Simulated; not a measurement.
# SrBe (built on the sites of a database entry of SrMg): phonons up a ladder of methods

Aim: how much do the phonons of SrBe (built on the sites of a database entry of SrMg) hang on the functional and the potentials, and what does each cost?

Method: DFT PBEsol, scalar-relativistic, plane waves, PAW, in the first sound run; inputs show where later runs differ.

The structure was built from a prototype and need not be the compound's stable phase.

## (1) The starting structure

Symmetry: Pm-3m, No. 221, cubic system. Conventional cell: a = 3.690 Å, b = 3.690 Å, c = 3.690 Å, α = 90.00°, β = 90.00°, γ = 90.00°. Nearest to Sr lie 8 Be at 3.20 Å. Be has 8 Sr at 3.20 Å nearest. Farther neighbours are not listed.

## (2) Bringing the structure to rest

The cell and atoms are relaxed, since residual forces and stress would shift the frequencies.

File input.yaml:

```yaml
crystal:
  lattice:
    - [3.68962, 0.0, 0.0]
    - [0.0, 3.68962, 0.0]
    - [0.0, 0.0, 3.68962]
  atoms:
    - { symbol: Sr, position: [0.5, 0.5, 0.5] }
    - { symbol: Be, position: [0.0, 0.0, 0.0] }
kpoints:
  mp_grid: { grid: [12, 12, 12] }
hamiltonian:
  xc: pbesol
scf:
  occupations: { method: gaussian, width: 0.1 }
output:
  forces: true
  stress: true
  eigenvalues: true
  write_density: true
  write_potential: true
  elf: true
  volumetric_format: npy
relax:
  adjacent_minimum: "off"
  f_tol: 0.005
  max_steps: 80
  cell: { stress_tol: 0.05 }
```

The run is started by

```bash
$ dft run input.yaml --threads 8 --pin off --max-ram 14336MiB --backend cpu --events-out ev --progress --plain --runs-dir out
```

Numbers of over 12 decimals in the logs are rounded to 6 here.

The program printed:

```text
Engine: dft, aarch64-unknown-linux-gnu
Pseudopotentials: kind: paw
Pseudopotential: Sr, paw, valence charge 10, recommended cutoff 420 eV (normal), Sr.paw
Pseudopotential: Be, paw, valence charge 2, recommended cutoff 420 eV (normal), Be.paw
Functional definition: PBEsol
  exchange = pbesol_x
  correlation = pbesol_c
Crystal: 2 atoms, lattice volume = 50.228 Å³
Basis set: ecut = 420 eV, 1021 PW (Γ), exchange–correlation on 50×50×50 points (8 copies of the dense FFT grid, shifted against one another)
Bands: 10, of which v1, the nominal top of the filled ones, is band 6 counted from 1 (5 counted from 0)
Symmetry: 48 space group operations
Space group: Pm-3m (ITA 221), of the structure as read, at distance tolerance 3.7e-5 Å
k-points: 84 of 1728
Non-local potential: Sr, projectors of the file, l = 0: 3, l = 1: 2, l = 2: 2
Non-local potential: Be, projectors of the file, l = 0: 2, l = 1: 2, l = 2: 1
PAW form: soft (Blöchl's): semilocal exchange-correlation on the pseudo side does not see the compensation charge
PAW frozen core: Sr, regenerated for the run's functional, and the local potential with it (the file was generated under x = pbe(κ = 0.804, μ = 0.219515), c = pbe(β = 0.066725))
PAW frozen core: Be, regenerated for the run's functional, and the local potential with it (the file was generated under x = pbe(κ = 0.804, μ = 0.219515), c = pbe(β = 0.066725))
PAW one-centre angular grid: Sr, 110 points (default); XC on 64 Gauss nodes
PAW one-centre angular grid: Be, 110 points (default); XC on 64 Gauss nodes
Initial density: superposition of atomic densities (neutral atoms: chi_scale 0, normalization atom), corrected by the library's trained network
Initial wavefunctions: pseudopotential atomic-orbital guess
Functional: x = pbesol(κ = 0.804, μ = 0.123457), c = pbesol(β = 0.046)
SCF iter   1: F=—  HF=-3581.488223 eV  |F-HF|=—  |Δ(HF+E_count)|=         —  Δρ=1.79e-3  dr2=1.60e-3  ethr=1.77e-3  ⟨swp⟩=6.4  Hψ=6758  notcnv=0
preconditioner: auto → none  [metal: Δε(μ)=0.125 eV  Ē_g=4.630 eV  σ=0.100 eV  W_gap=0.49  n_scr=6 (ndim 8)  ℏωp=10.5 eV  f_vac=0.000  D(μ)=0.84/eV (n_scr^D=6)  sad-step TF]
SCF iter   2: F=—  HF=-3581.488438 eV  |F-HF|=—  |Δ(HF+E_count)|=   2.14e-4  Δρ=1.09e-3  dr2=7.68e-4  ethr=1.34e-5  ⟨swp⟩=2.2  Hψ=1858  notcnv=0
SCF iter   3: F=—  HF=-3581.488318 eV  |F-HF|=—  |Δ(HF+E_count)|=   1.20e-4  Δρ=3.61e-4  dr2=4.26e-5  ethr=6.40e-6  ⟨swp⟩=3.0  Hψ=1342  notcnv=0
SCF iter   4: F=—  HF=-3581.488350 eV  |F-HF|=—  |Δ(HF+E_count)|=   3.20e-5  Δρ=1.29e-4  dr2=4.79e-6  ethr=3.55e-7  ⟨swp⟩=2.2  Hψ=1353  notcnv=0
SCF iter   5: F=—  HF=-3581.488349 eV  |F-HF|=—  |Δ(HF+E_count)|=   1.09e-6  Δρ=1.61e-5  dr2=1.11e-7  ethr=3.99e-8  ⟨swp⟩=2.7  Hψ=1315  notcnv=0
SCF iter   6: F=-3581.488349 eV  HF=-3581.488349 eV  |F-HF|=6.73e-9  |Δ(HF+E_count)|=   9.45e-9  Δρ=6.46e-6  dr2=1.12e-8  ethr=8.33e-10  ⟨swp⟩=11.2  Hψ=6383  notcnv=0
SCF 1 converged in 6 iterations: F = -3581.488349 eV  dr2 = 1.12e-8
  greatest PAW one-centre occupation: 0.987 electrons in one spin orbital (limit 2), on the Sr atom at site 0 (counted from 0), in its partial waves of l = 0
relax step   1: F+E_penalty+E_count = -3581.48834862 eV  Δ(F+E_penalty+E_count) = +0.000e0 eV  max|allowed force component| = 1.902e-30 eV/Å  Δτ_max = 0.0000 Å  P = +0.237 GPa  Ω = 50.228 Å³  (6 SCF iters, dr2 threshold 1.00e-7 eV, accepted)
Crystal: 2 atoms, lattice volume = 50.668 Å³
Initial density: handed on by an earlier stage of this run
Initial wavefunctions: those handed on with the density
iter 1 solved again at ethr=1.59e-7 eV; its pass at ethr=3.10e-3 eV (dr2=1.90e-5 eV) is discarded
SCF iter   1: F=—  HF=-3581.488548 eV  |F-HF|=—  |Δ(HF+E_count)|=         —  Δρ=1.74e-4  dr2=2.16e-5  ethr=1.59e-7  ⟨swp⟩=3.6  Hψ=7476  notcnv=0
preconditioner: auto → none  [metal: Δε(μ)=0.120 eV  Ē_g=4.617 eV  σ=0.100 eV  W_gap=0.47  n_scr=6 (ndim 8)  ℏωp=10.4 eV  f_vac=0.000  D(μ)=0.84/eV (n_scr^D=6)]
SCF iter   2: F=—  HF=-3581.488597 eV  |F-HF|=—  |Δ(HF+E_count)|=   4.84e-5  Δρ=4.74e-5  dr2=7.68e-7  ethr=1.59e-7  ⟨swp⟩=3.0  Hψ=1364  notcnv=0
SCF iter   3: F=-3581.488597 eV  HF=-3581.488597 eV  |F-HF|=8.44e-8  |Δ(HF+E_count)|=   3.39e-7  Δρ=1.92e-5  dr2=1.15e-7  ethr=1.17e-9  ⟨swp⟩=11.4  Hψ=6525  notcnv=0
SCF 2 converged in 3 iterations: F = -3581.488597 eV  dr2 = 1.15e-7
relax step   2: F+E_penalty+E_count = -3581.48859720 eV  Δ(F+E_penalty+E_count) = -2.486e-4 eV  max|allowed force component| = 7.930e-31 eV/Å  Δτ_max = 0.0000 Å  P = -0.041 GPa  Ω = 50.668 Å³  energy of the carried Pulay correction = -1.903e-5 eV  (3 SCF iters, dr2 threshold 1.40e-7 eV, accepted)
Initial wavefunctions: pseudopotential atomic-orbital guess (no wavefunctions were taken with the density)
iter 1 solved again at ethr=8.13e-8 eV; its pass at ethr=3.10e-3 eV (dr2=9.76e-6 eV) is discarded
SCF iter   1: F=—  HF=-3581.488562 eV  |F-HF|=—  |Δ(HF+E_count)|=         —  Δρ=1.98e-5  dr2=1.18e-7  ethr=8.13e-8  ⟨swp⟩=4.5  Hψ=9862  notcnv=0
preconditioner: auto → none  [metal: Δε(μ)=0.120 eV  Ē_g=4.618 eV  σ=0.100 eV  W_gap=0.47  n_scr=6 (ndim 8)  ℏωp=10.4 eV  f_vac=0.000  D(μ)=0.84/eV (n_scr^D=6)]
SCF iter   2: F=—  HF=-3581.488617 eV  |F-HF|=—  |Δ(HF+E_count)|=   5.55e-5  Δρ=1.03e-5  dr2=3.09e-8  ethr=9.85e-10  ⟨swp⟩=2.1  Hψ=1083  notcnv=0
SCF iter   3: F=—  HF=-3581.488617 eV  |F-HF|=—  |Δ(HF+E_count)|=   2.64e-8  Δρ=5.75e-7  dr2=3.29e-10  ethr=2.57e-10  ⟨swp⟩=2.5  Hψ=1199  notcnv=0
SCF iter   4: F=-3581.488617 eV  HF=-3581.488617 eV  |F-HF|=2.27e-12  |Δ(HF+E_count)|=  7.32e-11  Δρ=1.90e-7  dr2=7.99e-12  ethr=1.00e-12  ⟨swp⟩=9.2  Hψ=5285  notcnv=0
SCF 3 converged in 4 iterations: F = -3581.488617 eV  dr2 = 7.99e-12
relax step   3: F+E_penalty+E_count = -3581.48861707 eV  Δ(F+E_penalty+E_count) = -1.987e-5 eV  max|allowed force component| = 2.358e-30 eV/Å  Δτ_max = 0.0000 Å  P = -0.040 GPa  Ω = 50.668 Å³  stress off target by 4.01e-2 GPa  SCF on the basis re-selected at this cell (its energy is not comparable with the rows above)  (4 SCF iters)
basis re-selected at this cell: Δ(F+E_penalty+E_count) = -1.987e-5 eV, ΔP = +0.001 GPa vs the last step (what re-selecting the basis moved, of the pressure what is left beyond the Pulay correction that the steps carried, after the strain that the cell walked since its last selection, with what the two solves' SCF thresholds leave and, on support functions, any second-order correction that the steps lacked; it is no m [...]
SCF converged after 4 iterations
Free energy (F): -3581.488617 eV
Harris-Foulkes:  -3581.488617 eV  (|F-HF|=2.27e-12)
Internal energy: -3581.484413 eV  (E = F + TS)
E sigma→0 (E₀):  -3581.486515 eV
Entropy (-TS):   -0.004204 eV (-2.102 meV/atom)
Fermi energy:    6.410224 eV
--- Per-component energies (eV) ---
  E_band       = -103.228394
  E_kinetic    = 260.467230
  E_local      = -697.532339  (includes V_loc(G=0)·N_el)
  E_nonlocal   = 208.896975
  E_hartree    = 173.364849
  E_xc         = -188.587281
  E_vxc        = -178.883072  (∫ρ·V_xc dr)
  E_paw        = -2701.688426  (= ΣΔE_a)
  E_vpaw       = -42.906901  (= ΣTr[D̂ρ^β])
  E_aug_tail   = -0.000002  (compensation charges beyond the density's cutoff)
  E_ewald      = -636.549297
  E_core_change = 0.143879  (= ΣΔE_core)
  E_smearing   = -0.004204  (= −TS)
  E_closure    = -0.000000  (closes the sum)
  Σ components = -3581.488617   (vs F -3581.488617, Δ=0.00e0)
--- Forces (eV/Å), atoms counted from 1 ---
  atom   1  Sr    -0.00000000    -0.00000000     0.00000000
  atom   2  Be    -0.00000000     0.00000000    -0.00000000
  max |Σ_I F_I| component: 4.75e-30 eV/Å
--- Stress (GPa, compression-positive) ---
       -0.040059       0.000000      -0.000000
        0.000000      -0.040059       0.000000
       -0.000000       0.000000      -0.040059
  P = ⅓ Tr σ = -0.0401 GPa (-0.401 kbar)
--- Band table (eV; the first three rows and the last of 84) ---
  k-point 0: bands = ["-28.6341", "-10.5195", "-10.5195", "-10.5195", "1.1729", "7.7002", "7.7002", "9.9282", "9.9282", "9.9282"]
  k-point 1: bands = ["-28.6319", "-10.5530", "-10.5164", "-10.5164", "1.2667", "7.5652", "7.7494", "9.8049", "9.8049", "9.9800"]
  k-point 2: bands = ["-28.6260", "-10.6430", "-10.5079", "-10.5079", "1.5388", "7.1201", "7.8912", "9.5063", "9.5063", "10.2780"]
  k-point 83: bands = ["-28.5392", "-10.8407", "-10.8407", "-10.8407", "5.3221", "5.3221", "5.3221", "6.7227", "12.2316", "12.2316"]
--- Relaxed structure (2 steps of the walk, 2 accepted, 1 SCFs on fresh bases) ---
  F+E_penalty+E_count = -3581.48861707 eV   max|allowed force component| = 2.358e-30 eV/Å   (the final SCF, on the basis selected at the relaxed cell)
  cell:  # Å, volume = 50.6682 Å³
    - [3.700370, 0, 0]
    - [0, 3.700370, 0]
    - [0, 0, 3.700370]
  atoms:
    - { symbol: Sr, position: [0.5, 0.5, 0.5] }
    - { symbol: Be, position: [0, 0, 0] }
```

It took 1.4 s on 8 threads of Arm Neoverse V2, shared host; peak memory 0.38 GiB.

Step by step:

| step | energy less that of the first step (eV) | largest force component (eV/Å) | pressure (GPa) | volume (Å³) |
| --- | --- | --- | --- | --- |
| 1 | 0.0000 | 0.0000 | 0.24 | 50.23 |
| 2 | -0.0002 | 0.0000 | -0.04 | 50.67 |
| 3* | -0.0003 | 0.0000 | -0.04 | 50.67 |

Relaxation steps marked * repeat the geometry before them on a plane-wave basis chosen anew for their cell, so energy and pressure can jump there.

The run keeps the 48 symmetry operations that it works with, so distortions that break them were not tested.

| conventional cell, symmetrised | before | after | change |
| --- | --- | --- | --- |
| a (Å) | 3.690 | 3.700 | +0.3 % |
| b (Å) | 3.690 | 3.700 | +0.3 % |
| c (Å) | 3.690 | 3.700 | +0.3 % |
| volume (Å³/atom) | 25.11 | 25.33 | +0.9 % |

The relaxed structure:

```xyz
2
Lattice="3.7004 0.0000 0.0000 0.0000 3.7004 0.0000 0.0000 0.0000 3.7004" Properties=species:S:1:pos:R:3 pbc="T T T"
Sr    1.8502    1.8502    1.8502
Be    0.0000    0.0000    0.0000
```

This step gave:

| Quantity | Value |
| --- | --- |
| pressure | -0.04006 GPa |
| volume per atom | 25.33 Å³ |
| gap on the k-mesh | 0 eV |

Valence density in the ac plane at fractional y = 0.500, with atoms of Sr within 0.2 Å of it. It is the smooth field of the valence electrons, not physical close to the nuclei.

Values in e/Å³, 13 rows by 14 columns, each cell a mean:
```
0.1 0.1 0.1 0.1 0.1 0.1 0.1 0.1 0.1 0.1 0.1 0.1 0.1 0.1
0.1 0.1 0.1 0.1 0.1 0.1 0.1 0.1 0.1 0.1 0.1 0.1 0.1 0.1
0.1 0.1 0.1 0.1 0.2 0.3 0.5 0.5 0.4 0.3 0.2 0.1 0.1 0.1
0.1 0.1 0.1 0.2 0.4 0.9 1.3 1.5 1.2 0.7 0.4 0.1 0.1 0.1
0.1 0.1 0.1 0.4 0.9 1.9 2.5 2.6 2.4 1.6 0.8 0.2 0.1 0.1
0.1 0.1 0.1 0.5 1.4 2.5 2.4 2.0 2.5 2.2 1.1 0.3 0.1 0.1
0.1 0.1 0.1 0.5 1.5 2.5 2.2 1.8 2.4 2.3 1.2 0.4 0.1 0.1
0.1 0.1 0.1 0.4 1.1 2.1 2.6 2.6 2.5 1.9 0.9 0.3 0.1 0.1
0.1 0.1 0.1 0.2 0.6 1.2 1.8 2.0 1.7 1.0 0.5 0.2 0.1 0.1
0.1 0.1 0.1 0.1 0.2 0.4 0.6 0.7 0.6 0.4 0.2 0.1 0.1 0.1
0.1 0.1 0.1 0.1 0.1 0.1 0.2 0.2 0.2 0.1 0.1 0.1 0.1 0.1
0.1 0.1 0.1 0.1 0.1 0.1 0.1 0.1 0.1 0.1 0.1 0.1 0.1 0.1
0.1 0.1 0.1 0.1 0.1 0.1 0.1 0.1 0.1 0.1 0.1 0.1 0.1 0.1
```
Columns run along a (3.7 Å), rows up along c (3.7 Å). Atoms in or near the plane, at fractional coordinates: Sr at (0.50, 0.50).

Electrostatic potential energy in the ac plane at fractional y = 0.500, with atoms of Sr within 0.2 Å of it. With pseudopotentials it is smooth inside the atoms' cores, unlike the true potential.

Values in eV, 13 rows by 14 columns, each cell a mean:
```
  10   10    9    8    8    7    6    6    6    7    8    9    9   10
  10    9    9    7    6    4    3    3    3    5    6    8    9    9
   9    8    7    5    2   -1   -5   -6   -4    0    3    6    8    9
   8    7    6    2   -3  -13  -27  -32  -23  -10   -2    3    6    8
   7    6    4   -2  -15  -47  -86  -98  -76  -37  -11    0    5    6
   6    5    2   -6  -28  -82 -133 -141 -123  -66  -21   -2    3    6
   6    5    2   -7  -31  -88 -138 -141 -130  -71  -23   -3    3    6
   7    6    3   -4  -19  -59 -104 -118  -93  -46  -14   -1    4    6
   8    7    5    1   -7  -23  -45  -52  -39  -18   -5    2    6    7
   9    8    7    4    1   -3   -8  -10   -7   -2    2    5    7    8
   9    9    8    7    5    3    1    1    1    3    5    7    8    9
  10   10    9    8    7    6    5    5    6    6    7    9    9   10
  10   10   10    9    8    7    6    6    7    7    8    9   10   10
```
Columns run along a (3.7 Å; values clipped at the 3rd and 97th percentile), rows up along c (3.7 Å). Atoms in or near the plane, at fractional coordinates: Sr at (0.50, 0.50).

ELF in the ac plane at fractional y = 0.500, with atoms of Sr within 0.2 Å of it. It is the smooth field of the valence electrons, not physical close to the nuclei.

Ten even steps from '_' (0.04) to '@' (0.84), each cell a mean:
```
##**++--..__________..--++##
**++--..______________::==++
==--..__..==****++--..__..--
::..__::++%%@@@@@@%%==..__..
______==@@@@%%%%@@@@%%--____
____..**@@@@==::++@@@@==____
____..##@@%%--__==@@@@++____
______++@@@@##**%%@@@@--____
..____--##@@@@@@@@@@**..____
--::..__::++##%%##++::__..::
++==::..__..::::::..__..--++
##**++::..__________..--++**
####**==::__________::==**##
```
Columns run along a (3.7 Å), rows up along c (3.7 Å). Atoms in or near the plane, at fractional coordinates: Sr at (0.50, 0.50).

In this step the volume went from 25.11 to 25.33 Å³/atom.

## (3) Relaxing to small forces for the phonons

Phonons need a cell at rest on their own settings, so the relaxation is repeated with tight tolerances on forces and stress, using the mesh and the filling of the phonon run that follows.

File input.yaml:

```yaml
crystal:
  lattice:
    - [3.7003699945, 0.0, 0.0]
    - [0.0, 3.7003699945, 0.0]
    - [0.0, 0.0, 3.7003699945]
  atoms:
    - { symbol: Sr, position: [0.5, 0.5, 0.5] }
    - { symbol: Be, position: [0.0, 0.0, 0.0] }
kpoints:
  mp_grid: { grid: [12, 12, 12] }
hamiltonian:
  xc: pbesol
scf:
  occupations: { method: methfessel_paxton, width: 0.2 }
output:
  forces: true
  stress: true
  eigenvalues: true
relax:
  adjacent_minimum: "off"
  f_tol: 0.001
  max_steps: 60
  cell: { stress_tol: 0.01 }
```

The program printed:

```text
[...]
Crystal: 2 atoms, lattice volume = 50.668 Å³
Basis set: ecut = 420 eV, 1021 PW (Γ), exchange–correlation on 50×50×50 points (8 copies of the dense FFT grid, shifted against one another)
Bands: 10, of which v1, the nominal top of the filled ones, is band 6 counted from 1 (5 counted from 0)
Symmetry: 48 space group operations
[...]
k-points: 84 of 1728
[...]
-0.000000       0.000000       0.008846
  P = ⅓ Tr σ = 0.0088 GPa (0.088 kbar)
--- Band table (eV; the first three rows and the last of 84) ---
[...]
--- Relaxed structure (2 steps of the walk, 2 accepted, 1 SCFs on fresh bases) ---
[...]
cell:  # Å, volume = 50.5591 Å³
    - [3.697713, 0, 0]
    - [0, 3.697713, 0.0]
    - [0, 0.0, 3.697713]
  atoms:
    - { symbol: Sr, position: [0.5, 0.5, 0.5] }
    - { symbol: Be, position: [0, 0, 0] }
[key lines of the parts left out:]
SCF converged after 6 iterations
Free energy (F): -3581.484311 eV
Fermi energy:    6.416175 eV
```

Run time: 1.3 s. Hardware: 8 threads; peak memory 0.37 GiB; 8.1 s of CPU time.

Little changed from the start: no atom moved by 0.005 Å and no cell edge by 0.1 %.

This step gave:

```yaml
pressure: 0.008846 GPa
volume_per_atom: 25.28 Å³
```

The forces vanish by symmetry and the pressure is 0.009 GPa, within the tolerances set. The cell now holds 25.28 Å³/atom.

(Continued in part 2 of 3.)

[Logs are printed without paths, hosts, clocks, repeated set-up lines and the standing remarks that a program may print on its own settings, such as how far it seeks lower states.]

[Hosts, paths, dates, database ids (printed as entryN), source tags and the programs' standing remarks are cut or masked in the printed files.]
